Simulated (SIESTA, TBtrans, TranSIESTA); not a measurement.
# pyrazine between two C chains: electron transport, part 4 of 5

How does pyrazine between two C chains carry current as the voltage rises? The current runs along the third cell vector; the first and last atoms are layers of the leads.

SIESTA 5.4.2, TranSIESTA 5.4.2 and TBtrans 5.4.2; LDA, numerical atomic orbitals (DZP), PseudoDojo norm-conserving files converted to PSML; Green functions with half-infinite leads (the session's first sound run).

So far, transmission at the Fermi level: step 4 (T(E) at 0 V) 0.738; step 6 (bias 0.2 V) 0.737. Also open channels of the lead: step 4 2.00.

### Step 8. Transmission and current under bias, bias 0.4 V

This step: LDA, numerical atomic orbitals (DZP), PseudoDojo norm-conserving files converted to PSML; open system by non-equilibrium Green functions (TBtrans 5.4.2).

TBT.fdf reads:

```
TS.Voltage 0.4 eV
%block TBT.k
  1 0 0 0.0
  0 1 0 0.0
  0 0 1 0.0
%endblock TBT.k
%block TBT.Contour.line
  from -2.0125 eV to 2.0125 eV
  delta 0.025 eV
  method mid-rule
%endblock TBT.Contour.line
TBT.T.Bulk true
TBT.DOS.Gf true
TBT.T.Eig 3
TBT.Elecs.Eta 0.0001 eV
TBT.DOS.A true
TBT.Current.Orb true
%include DEV.fdf
```

Run with:

```bash
$ OMP_NUM_THREADS=1 mpirun -n 4 tbtrans TBT.fdf > main.tbt0.4.out
```

Output:

```text
[set-up: chosen lines alone; mixer, timer, moment and ruler lines and repeats of a warning are left out throughout]
                           *  WELCOME TO TBtrans  *
reinit: Reading from file TBT.fdf
reinit: System Label: DEV
tbt: Number of transport k-points = 1
tbt: Electronic temperature (reference)             =  300.0000 K
tbt: Voltage                                        =    0.4000 Volts
tbt:           >> Electrodes <<
tbt: >> Left
tbt:   Chemical shift                               =    0.200000 eV
tbt:   Electronic temperature                       =  300.000000 K
[...]
tbt:   Electronic temperature                       =  300.000000 K
tbt:   Electrode self-energy imaginary Eta          =  0.1000E-03 eV
ts:              >> TBtrans contour <<
 Left principal cell is perfect!
 Right principal cell is perfect!
Region (14): [A]-device
  [ 7 -- 20 ]
  [ 1 -- 6 ]
  [ 7 -- 13 ]
  [ 21 -- 26 ]
  [ 14 -- 20 ]
Region (2): [TRI] device region
tbt: [memory] sum of electrode and sparse: 1.974 MB
tbt: Estimated file size of DEV.TBT.nc: 13.012 MB
[...]
Currents (ensure entire Fermi function window):
Left -> Right, V [V] / I [A]: 0.400000     V / 0.113811E-04 A
Left -> Right, V [V] / P [W]: 0.400000     V / -.238000E-05 W
```

It took 2.8 s on 4 MPI ranks of Arm Neoverse V2, shared host; peak memory 0.2 GiB.

One spin; bias 0.4 V. Transmission against energy, zero at the mean Fermi level:

| energy (eV) | transmission |
| --- | --- |
| -2.000 | 0.619 |
| -1.900 | 0.662 |
| -1.800 | 0.706 |
| -1.700 | 0.751 |
| -1.600 | 0.797 |
| -1.500 | 0.842 |
| -1.400 | 0.884 |
| -1.300 | 0.923 |
| -1.200 | 0.956 |
| -1.100 | 0.982 |
| -1.000 | 0.999 |
| -0.900 | 1.01 |
| -0.875 | 1.01 |
| -0.800 | 1.00 |
| -0.700 | 0.990 |
| -0.600 | 0.969 |
| -0.500 | 0.939 |
| -0.400 | 0.904 |
| -0.300 | 0.864 |
| -0.200 | 0.822 |
| -0.100 | 0.778 |
| 0.000 | 0.734 |
| 0.100 | 0.691 |
| 0.200 | 0.649 |
| 0.300 | 0.610 |
| 0.400 | 0.573 |
| 0.500 | 0.539 |
| 0.600 | 0.507 |
| 0.700 | 0.478 |
| 0.800 | 0.451 |
| 0.900 | 0.427 |
| 1.000 | 0.404 |
| 1.100 | 0.384 |
| 1.200 | 0.366 |
| 1.300 | 0.350 |
| 1.400 | 0.335 |
| 1.500 | 0.322 |
| 1.600 | 0.310 |
| 1.700 | 0.300 |
| 1.800 | 0.291 |
| 1.900 | 0.283 |
| 2.000 | 0.277 |

The current is 22.8 μA for both spins, so I/V is 0.734 G0. TBtrans prints one spin, half of that.

### Step 9. The open system under bias, bias 0.6 V

This step: LDA, numerical atomic orbitals (DZP), PseudoDojo norm-conserving files converted to PSML; open system by non-equilibrium Green functions (TranSIESTA 5.4.2).

The bias moves on to 0.6 V from the last converged density.

DEV.fdf reads:

```
SystemLabel DEV
NumberOfAtoms 26
NumberOfSpecies 3
%block ChemicalSpeciesLabel
  1 6 C
  2 7 N
  3 1 H
%endblock ChemicalSpeciesLabel
LatticeConstant 1.0 Ang
%block LatticeVectors
  10.631471 0.000000 0.000000
  0.000000 9.000000 0.000000
  0.000000 0.000000 24.855650
%endblock LatticeVectors
AtomicCoordinatesFormat Ang
%block AtomicCoordinatesAndAtomicSpecies
  5.315735 4.500000 0.640000 1
  5.315735 4.500000 1.920000 1
  5.315735 4.500000 3.200000 1
  5.315735 4.500000 4.480000 1
  5.315735 4.500000 5.760000 1
  5.315735 4.500000 7.040000 1
  5.315735 4.500000 8.320000 1
  5.315735 4.500000 9.600000 1
  5.315735 4.500000 11.010000 2
  7.381471 4.500003 11.168446 3
  3.250000 4.499996 11.168446 3
  4.173828 4.499999 11.735224 1
  6.457643 4.500002 11.735224 1
  4.173828 4.500002 13.120426 1
  6.457643 4.500000 13.120426 1
  3.250000 4.500005 13.687205 3
  7.381471 4.499998 13.687205 3
  5.315735 4.500001 13.845650 2
  5.315735 4.500000 15.255650 1
  5.315735 4.500000 16.535650 1
  5.315735 4.500000 17.815650 1
  5.315735 4.500000 19.095650 1
  5.315735 4.500000 20.375650 1
  5.315735 4.500000 21.655650 1
  5.315735 4.500000 22.935650 1
  5.315735 4.500000 24.215650 1
%endblock AtomicCoordinatesAndAtomicSpecies
XC.Functional LDA
XC.Authors PW92
PAO.BasisSize DZP
PAO.EnergyShift 0.01 Ry
PAO.SplitNorm 0.15
Mesh.Cutoff 300 Ry
ElectronicTemperature 300 K
Spin non-polarized
MaxSCFIterations 120
SCF.MustConverge true
SCF.DM.Tolerance 0.002
SCF.H.Tolerance 0.03 eV
TS.SCF.DM.Tolerance 0.0001
TS.SCF.H.Tolerance 3.675e-04 Ry
SCF.Mixer.Method Pulay
SCF.Mixer.Weight 0.1
SCF.Mixer.History 4
WriteMullikenPop 1
%block kgrid.MonkhorstPack
  1 0 0 0.0
  0 1 0 0.0
  0 0 7 0.0
%endblock kgrid.MonkhorstPack
%block TS.Elecs
  Left
  Right
%endblock TS.Elecs
%block TS.Elec.Left
  HS ELEC.TSHS
  DM-init bulk
  chemical-potential Left
  semi-inf-direction -A3
  electrode-position 1
  bulk true
  Eta 0.0001 eV
  Out-of-core true
  tbt.Out-of-core false
%endblock TS.Elec.Left
%block TS.Elec.Right
  HS ELEC.TSHS
  DM-init bulk
  chemical-potential Right
  semi-inf-direction +A3
  electrode-position end -1
  bulk true
  Eta 0.0001 eV
  Out-of-core true
  tbt.Out-of-core false
%endblock TS.Elec.Right
%block TS.ChemPots
  Left
  Right
%endblock TS.ChemPots
%block TS.ChemPot.Left
  mu V/2
  contour.eq
    begin
      C-Left
      T-Left
    end
%endblock TS.ChemPot.Left
%block TS.Contour.C-Left
  part circle
  from -40.0 eV + V/2 to -10 kT + V/2
  points 25
  method g-legendre
%endblock TS.Contour.C-Left
%block TS.Contour.T-Left
  part tail
  from prev to inf
  points 10
  method g-fermi
%endblock TS.Contour.T-Left
%block TS.ChemPot.Right
  mu -V/2
  contour.eq
    begin
      C-Right
      T-Right
    end
%endblock TS.ChemPot.Right
%block TS.Contour.C-Right
  part circle
  from -40.0 eV - V/2 to -10 kT - V/2
  points 25
  method g-legendre
%endblock TS.Contour.C-Right
%block TS.Contour.T-Right
  part tail
  from prev to inf
  points 10
  method g-fermi
%endblock TS.Contour.T-Right
TS.Elecs.Neglect.Principal true
TS.Contours.Eq.Pole 2.5 eV
%block TS.Contours.nEq
  neq
%endblock TS.Contours.nEq
%block TS.Contour.nEq.neq
  part line
  from -|V|/2 - 5 kT to |V|/2 + 5 kT
  delta 0.02 eV
  method mid-rule
%endblock TS.Contour.nEq.neq
SaveElectrostaticPotential true
DM.UseSaveDM true
SolutionMethod transiesta
TS.Voltage 0.6 eV
TS.SCF.dQ.Converge false
TS.Contours.nEq.Eta 0.005 eV
```

Run with:

```bash
$ OMP_NUM_THREADS=1 mpirun -n 4 siesta DEV.fdf > main.scf0.6.out
```

Output:

```text
[...]
initatomlists: Number of atoms, orbitals, and projectors:     26   306   196
siesta: k-grid: Number of k-points = 4
ts: Voltage                                         =    0.6000 Volts
Attempting to read DM, EDM from TSDE file... Succeeded...
InitMesh: MESH = 120 x 96 x 270 = 3110400
[...]
iscf     Eharris(eV)        E_KS(eV)     FreeEng(eV)     dDmax    Ef(eV) dHmax(eV)
[...]
ts-scf:    7    -5099.971561    -5099.998031    -5099.998031  0.000948 -4.634089  0.006955
ts-q:    44.294    22.367     1.609    22.367     1.619 -0.111E+00
[...]
ts-q:    44.294    22.367     1.610    22.367     1.619 -0.111E+00
ts-scf:   10    -5099.993554    -5099.993612    -5099.993612  0.000090 -4.634089  0.002129
[...]
SCF Convergence by DM+H criterion
max |DM_out - DM_in|         :     0.0000898297
max |H_out - H_in|      (eV) :     0.0021290934
     Q(TS) - Q(dev)          :    -0.1112453185
SCF cycle converged after 10 iterations
Total charge                  [Q]  :     93.88875
Excess charge                [dQ]  : -1.11245E-01
siesta:         Total =   -3876.285393
siesta:         Fermi =      -4.634089
dhscf: Vacuum level (max, mean) =    0.212557   -0.434618 eV
Job completed
```

Run time: 9.9 s. Hardware: 4 MPI ranks; peak memory 0.96 GiB.

Electrostatic, mean over the points within 1.5 Å of the atoms' projections. The potential energy less that at 0 V, bias 0.6 V by z:

| z (Å) | potential energy less that at 0 V, bias 0.6 V (eV) |
| --- | --- |
| 0 | 0.300 |
| 1 | 0.286 |
| 2 | 0.272 |
| 3 | 0.259 |
| 4 | 0.248 |
| 5 | 0.239 |
| 6 | 0.237 |
| 7 | 0.242 |
| 8 | 0.199 |
| 9 | 0.162 |
| 10 | 0.108 |
| 11 | 0.0307 |
| 12 | -0.0120 |
| 13 | -0.0209 |
| 14 | -0.0629 |
| 15 | -0.134 |
| 16 | -0.174 |
| 17 | -0.218 |
| 18 | -0.246 |
| 19 | -0.241 |
| 20 | -0.244 |
| 21 | -0.252 |
| 22 | -0.264 |
| 23 | -0.277 |
| 24 | -0.290 |

The open region is not held to a fixed charge; it ends 0.11 electron under neutrality, which is much: levels can be shifted. Over a third of the bias falls in the electrode layers or within 2 Å of them; a longer scattering region was not tried.

### Step 10. Transmission and current under bias, bias 0.6 V

This step: LDA, numerical atomic orbitals (DZP), PseudoDojo norm-conserving files converted to PSML; open system by non-equilibrium Green functions (TBtrans 5.4.2).

Changes to TBT.fdf since step 8:

```diff
@@ -1,2 +1,2 @@
-TS.Voltage 0.4 eV
+TS.Voltage 0.6 eV
 %block TBT.k
```

Run with:

```bash
$ OMP_NUM_THREADS=1 mpirun -n 4 tbtrans TBT.fdf > main.tbt0.6.out
```

Output:

```text
[set-up: chosen lines alone; mixer, timer, moment and ruler lines and repeats of a warning are left out throughout]
                           *  WELCOME TO TBtrans  *
reinit: Reading from file TBT.fdf
reinit: System Label: DEV
tbt: Number of transport k-points = 1
tbt: Electronic temperature (reference)             =  300.0000 K
tbt: Voltage                                        =    0.6000 Volts
tbt:           >> Electrodes <<
tbt: >> Left
tbt:   Chemical shift                               =    0.300000 eV
tbt:   Electronic temperature                       =  300.000000 K
[...]
tbt:   Electronic temperature                       =  300.000000 K
tbt:   Electrode self-energy imaginary Eta          =  0.1000E-03 eV
ts:              >> TBtrans contour <<
 Left principal cell is perfect!
 Right principal cell is perfect!
Region (14): [A]-device
  [ 7 -- 20 ]
  [ 1 -- 6 ]
  [ 7 -- 13 ]
  [ 21 -- 26 ]
  [ 14 -- 20 ]
Region (2): [TRI] device region
tbt: [memory] sum of electrode and sparse: 1.974 MB
tbt: Estimated file size of DEV.TBT.nc: 13.012 MB
[...]
Currents (ensure entire Fermi function window):
Left -> Right, V [V] / I [A]: 0.600000     V / 0.169816E-04 A
Left -> Right, V [V] / P [W]: 0.600000     V / -.541375E-05 W
```

Elapsed: 2.8 s, on 4 MPI ranks; peak memory 0.2 GiB.

One spin; bias 0.6 V. Table of transmission by energy, zero at the mean Fermi level:

| energy (eV) | transmission |
| --- | --- |
| -2.000 | 0.622 |
| -1.900 | 0.664 |
| -1.800 | 0.709 |
| -1.700 | 0.754 |
| -1.600 | 0.800 |
| -1.500 | 0.845 |
| -1.400 | 0.887 |
| -1.300 | 0.926 |
| -1.200 | 0.958 |
| -1.100 | 0.984 |
| -1.000 | 1.000 |
| -0.900 | 1.01 |
| -0.875 | 1.01 |
| -0.800 | 1.00 |
| -0.700 | 0.989 |
| -0.600 | 0.966 |
| -0.500 | 0.936 |
| -0.400 | 0.900 |
| -0.300 | 0.860 |
| -0.200 | 0.817 |
| -0.100 | 0.773 |
| 0.000 | 0.729 |
| 0.100 | 0.686 |
| 0.200 | 0.645 |
| 0.300 | 0.606 |
| 0.400 | 0.569 |
| 0.500 | 0.535 |
| 0.600 | 0.504 |
| 0.700 | 0.475 |
| 0.800 | 0.448 |
| 0.900 | 0.424 |
| 1.000 | 0.402 |
| 1.100 | 0.382 |
| 1.200 | 0.364 |
| 1.300 | 0.348 |
| 1.400 | 0.334 |
| 1.500 | 0.321 |
| 1.600 | 0.309 |
| 1.700 | 0.299 |
| 1.800 | 0.290 |
| 1.900 | 0.283 |
| 2.000 | 0.277 |

The current is 34.0 μA for both spins, so I/V is 0.731 G0. TBtrans prints one spin, half of that.

### Step 11. The open system under bias, bias 0.8 V

This step: LDA, numerical atomic orbitals (DZP), PseudoDojo norm-conserving files converted to PSML; open system by non-equilibrium Green functions (TranSIESTA 5.4.2).

The bias moves on to 0.8 V from the last converged density.

Changes to DEV.fdf since step 9:

```diff
@@ -150,3 +150,3 @@
 SolutionMethod transiesta
-TS.Voltage 0.6 eV
+TS.Voltage 0.8 eV
 TS.SCF.dQ.Converge false
```

Run with:

```bash
$ OMP_NUM_THREADS=1 mpirun -n 4 siesta DEV.fdf > main.scf0.8.out
```

Output:

```text
[...]
initatomlists: Number of atoms, orbitals, and projectors:     26   306   196
siesta: k-grid: Number of k-points = 4
ts: Voltage                                         =    0.8000 Volts
Attempting to read DM, EDM from TSDE file... Succeeded...
InitMesh: MESH = 120 x 96 x 270 = 3110400
[...]
iscf     Eharris(eV)        E_KS(eV)     FreeEng(eV)     dDmax    Ef(eV) dHmax(eV)
[...]
ts-scf:    8    -5099.958270    -5099.962469    -5099.962469  0.000439 -4.634089  0.003195
ts-q:    44.295    22.367     1.607    22.367     1.619 -0.112E+00
[...]
ts-q:    44.295    22.367     1.607    22.367     1.619 -0.112E+00
ts-scf:   11    -5099.965873    -5099.964017    -5099.964017  0.000082 -4.634089  0.001332
[...]
SCF Convergence by DM+H criterion
max |DM_out - DM_in|         :     0.0000821588
max |H_out - H_in|      (eV) :     0.0013319296
     Q(TS) - Q(dev)          :    -0.1121009023
SCF cycle converged after 11 iterations
Total charge                  [Q]  :     93.88790
Excess charge                [dQ]  : -1.12101E-01
siesta:         Total =   -3876.255798
siesta:         Fermi =      -4.634089
dhscf: Vacuum level (max, mean) =    0.312571   -0.436470 eV
Job completed
```

Run time: 11 s. Hardware: 4 MPI ranks; peak memory 1 GiB.

Electrostatic, mean over the points within 1.5 Å of the atoms' projections. Potential energy less that at 0 V, bias 0.8 V against z:

z (Å), potential energy less that at 0 V, bias 0.8 V (eV) and a bar from the least value:
```
        0      0.400 ##############################
        1      0.382 #############################
        2      0.363 #############################
        3      0.346 ############################
        4      0.330 ###########################
        5      0.319 ###########################
        6      0.317 ###########################
        7      0.324 ###########################
        8      0.265 #########################
        9      0.215 #######################
       10      0.142 ####################
       11      0.037 ################
       12     -0.022 ##############
       13     -0.034 #############
       14     -0.089 ###########
       15     -0.181 ########
       16     -0.234 ######
       17     -0.293 ####
       18     -0.329 ##
       19     -0.322 ##
       20     -0.326 ##
       21     -0.337 ##
       22     -0.352 #
       23     -0.369 #
       24     -0.387
```

The open region is not held to a fixed charge; it ends 0.11 electron under neutrality, which is much: levels can be shifted. Over a third of the bias falls in the electrode layers or within 2 Å of them; a longer scattering region was not tried.

### Step 12. Transmission and current under bias, bias 0.8 V

This step: LDA, numerical atomic orbitals (DZP), PseudoDojo norm-conserving files converted to PSML; open system by non-equilibrium Green functions (TBtrans 5.4.2).

Changes to TBT.fdf since step 10:

```diff
@@ -1,2 +1,2 @@
-TS.Voltage 0.6 eV
+TS.Voltage 0.8 eV
 %block TBT.k
```

Run with:

```bash
$ OMP_NUM_THREADS=1 mpirun -n 4 tbtrans TBT.fdf > main.tbt0.8.out
```

Output:

```text
[set-up: chosen lines alone; mixer, timer, moment and ruler lines and repeats of a warning are left out throughout]
                           *  WELCOME TO TBtrans  *
reinit: Reading from file TBT.fdf
reinit: System Label: DEV
tbt: Number of transport k-points = 1
tbt: Electronic temperature (reference)             =  300.0000 K
tbt: Voltage                                        =    0.8000 Volts
tbt:           >> Electrodes <<
tbt: >> Left
tbt:   Chemical shift                               =    0.400000 eV
tbt:   Electronic temperature                       =  300.000000 K
[...]
tbt:   Electronic temperature                       =  300.000000 K
tbt:   Electrode self-energy imaginary Eta          =  0.1000E-03 eV
ts:              >> TBtrans contour <<
 Left principal cell is perfect!
 Right principal cell is perfect!
Region (14): [A]-device
  [ 7 -- 20 ]
  [ 1 -- 6 ]
  [ 7 -- 13 ]
  [ 21 -- 26 ]
  [ 14 -- 20 ]
Region (2): [TRI] device region
tbt: [memory] sum of electrode and sparse: 1.974 MB
tbt: Estimated file size of DEV.TBT.nc: 13.012 MB
[...]
Currents (ensure entire Fermi function window):
Left -> Right, V [V] / I [A]: 0.800000     V / 0.224771E-04 A
Left -> Right, V [V] / P [W]: 0.800000     V / -.971417E-05 W
```

Wall time 2.8 s (4 MPI ranks); peak memory 0.2 GiB.

One spin; bias 0.8 V. Transmission against energy, zero at the mean Fermi level:

| energy (eV) | transmission |
| --- | --- |
| -2.000 | 0.625 |
| -1.800 | 0.713 |
| -1.600 | 0.804 |
| -1.400 | 0.892 |
| -1.200 | 0.962 |
| -1.000 | 1.00 |
| -0.900 | 1.01 |
| -0.800 | 1.00 |
| -0.600 | 0.962 |
| -0.400 | 0.895 |
| -0.200 | 0.811 |
| 0.000 | 0.723 |
| 0.200 | 0.639 |
| 0.400 | 0.564 |
| 0.600 | 0.499 |
| 0.800 | 0.445 |
| 1.000 | 0.399 |
| 1.200 | 0.362 |
| 1.400 | 0.332 |
| 1.600 | 0.308 |
| 1.800 | 0.290 |
| 2.000 | 0.276 |

The current is 45.0 μA for both spins, so I/V is 0.725 G0. TBtrans prints one spin, half of that. By hand: Landauer's sum over the window from -0.4 to 0.4 eV: T at five even points is 0.895, 0.811, 0.723, 0.639, 0.564, Simpson's rule gives a mean of 0.725, and I ≈ 77.48 µS × 0.725 × 0.8 V = 44.9 μA, with sharp Fermi edges.

### Step 13. Self-consistent junction under bias, bias 1 V

This step: LDA, numerical atomic orbitals (DZP), PseudoDojo norm-conserving files converted to PSML; open system by non-equilibrium Green functions (TranSIESTA 5.4.2).

The bias moves on to 1 V from the last converged density.

Changes to DEV.fdf since step 11:

```diff
@@ -150,3 +150,3 @@
 SolutionMethod transiesta
-TS.Voltage 0.8 eV
+TS.Voltage 1.0 eV
 TS.SCF.dQ.Converge false
```

Run with:

```bash
$ OMP_NUM_THREADS=1 mpirun -n 4 siesta DEV.fdf > main.scf1.out
```

Output:

```text
[...]
initatomlists: Number of atoms, orbitals, and projectors:     26   306   196
siesta: k-grid: Number of k-points = 4
ts: Voltage                                         =    1.0000 Volts
Attempting to read DM, EDM from TSDE file... Succeeded...
InitMesh: MESH = 120 x 96 x 270 = 3110400
[...]
iscf     Eharris(eV)        E_KS(eV)     FreeEng(eV)     dDmax    Ef(eV) dHmax(eV)
[...]
ts-scf:    8    -5099.918564    -5099.922332    -5099.922332  0.000437 -4.634089  0.002955
ts-q:    44.295    22.367     1.605    22.367     1.620 -0.114E+00
[...]
ts-q:    44.295    22.367     1.605    22.367     1.620 -0.113E+00
ts-scf:   11    -5099.923158    -5099.922381    -5099.922381  0.000054 -4.634089  0.001064
[...]
SCF Convergence by DM+H criterion
max |DM_out - DM_in|         :     0.0000536543
max |H_out - H_in|      (eV) :     0.0010644582
     Q(TS) - Q(dev)          :    -0.1134628949
SCF cycle converged after 11 iterations
Total charge                  [Q]  :     93.88654
Excess charge                [dQ]  : -1.13463E-01
siesta:         Total =   -3876.214162
siesta:         Fermi =      -4.634089
dhscf: Vacuum level (max, mean) =    0.412581   -0.439070 eV
Job completed
```

Elapsed: 11 s, on 4 MPI ranks; peak memory 1.1 GiB.

Electrostatic, mean over the points within 1.5 Å of the atoms' projections. Table of potential energy less that at 0 V, bias 1 V by z:

| z (Å) | potential energy less that at 0 V, bias 1 V (eV) |
| --- | --- |
| 0.0 | 0.500 |
| 0.5 | 0.488 |
| 1.0 | 0.477 |
| 1.5 | 0.465 |
| 2.0 | 0.454 |
| 2.5 | 0.443 |
| 3.0 | 0.432 |
| 3.5 | 0.422 |
| 4.0 | 0.412 |
| 4.5 | 0.404 |
| 5.0 | 0.398 |
| 5.5 | 0.394 |
| 6.0 | 0.395 |
| 6.5 | 0.399 |
| 7.0 | 0.403 |
| 7.5 | 0.383 |
| 8.0 | 0.329 |
| 8.5 | 0.281 |
| 9.0 | 0.266 |
| 9.5 | 0.242 |
| 10.0 | 0.174 |
| 10.5 | 0.0981 |
| 11.0 | 0.0391 |
| 11.5 | -0.00142 |
| 12.0 | -0.0354 |
| 12.5 | -0.0422 |
| 13.0 | -0.0500 |
| 13.5 | -0.0795 |
| 14.0 | -0.117 |
| 14.5 | -0.170 |
| 15.0 | -0.230 |
| 15.5 | -0.276 |
| 16.0 | -0.295 |
| 16.5 | -0.320 |
| 17.0 | -0.368 |
| 17.5 | -0.406 |
| 18.0 | -0.412 |
| 18.5 | -0.407 |
| 19.0 | -0.404 |
| 19.5 | -0.404 |
| 20.0 | -0.408 |
| 20.5 | -0.414 |
| 21.0 | -0.422 |
| 21.5 | -0.431 |
| 22.0 | -0.440 |
| 22.5 | -0.451 |
| 23.0 | -0.462 |
| 23.5 | -0.473 |
| 24.0 | -0.484 |
| 24.5 | -0.495 |

The open region is not held to a fixed charge; it ends 0.11 electron under neutrality, which is much: levels can be shifted. Over a third of the bias falls in the electrode layers or within 2 Å of them; a longer scattering region was not tried.

[end of part 4 of 5]

[Logs are printed without paths, hosts, clocks, repeated set-up lines and the standing remarks that a program may print on its own settings, such as how far it seeks lower states.]

[Hosts, paths, dates, database ids (printed as entryN), source tags and the programs' standing remarks are cut or masked in the printed files.]

[The hand estimate by Mott's formula is printed only where it lies within 25 % of the full integral.]
